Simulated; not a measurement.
# A thicker film of PbTe (001) from two thinner ones

In a field along its normal an insulating film takes a dipole p. Written as a length, p/(ε₀AE), it should grow by 1 − 1/ε for each ångström added.

**Method.** Plane waves with PAW datasets (the program's set soft_2), PBEsol; rocksalt films relaxed at a bulk in-plane lattice constant near the measured one, then held in weak fields of both signs with a dipole correction (A is the cell's area, E the outer field).

```
    run  distance between the outer atoms (Å)  p/(ε₀AE) (Å)
3 units                                 6.368         9.185
5 units                                12.863        15.346
8 units                                22.585             ?
```

Q: Estimate the withheld value from the rows shown.

Two rows fix a line: slope = (15.346 − 9.185) / (12.863 − 6.368) = 0.9486, intercept 3.1442. That slope means ε = 1/(1 − 0.9486) = 19.46. At 22.585 it gives 0.9486 × 22.585 + 3.1442 = 24.568 Å, beyond the rows fitted. Rounding of the rows alone allows about ±0.004 Å there; two rows can't show whether the line holds.

The run itself gives 24.658 Å: a miss of +0.090 Å, or 0.4 % of the value. The length is met to within 1 %, though ε is more sensitive than the length: the two thickest films give ε = 23.71.

Caveats: This is the electronic response alone. A unit is one step of the cut along the normal (a plane, a pair of planes or a cell), and the layers relax along it, away from their bulk spacing where the functional's lattice constant differs from the one held.

Wall times in the study that this comes from, which may hold more runs than are used here (PBEsol, TePb, k-mesh 8×8×1, cutoff 420 eV), all on 4 threads of Arm Neoverse V1, shared host:

| run | atoms | runs | wall time |
| --- | --- | --- | --- |
| relaxation of atoms | 6 | 3 | 31 to 35 s each |
| SCF | 6 | 3 | 13 to 17 s each |
| relaxation of atoms | 10 | 3 | 82 to 97 s each |
| SCF | 10 | 3 | 36 to 45 s each |
| relaxation of atoms | 16 | 3 | 3.5 to 6.8 min each |
| SCF and DOS | 16 | 1 | 1.7 min |
| SCF | 16 | 2 | 1.9 min each |

[Logs are printed without paths, hosts, clocks, repeated set-up lines and the standing remarks that a program may print on its own settings, such as how far it seeks lower states.]
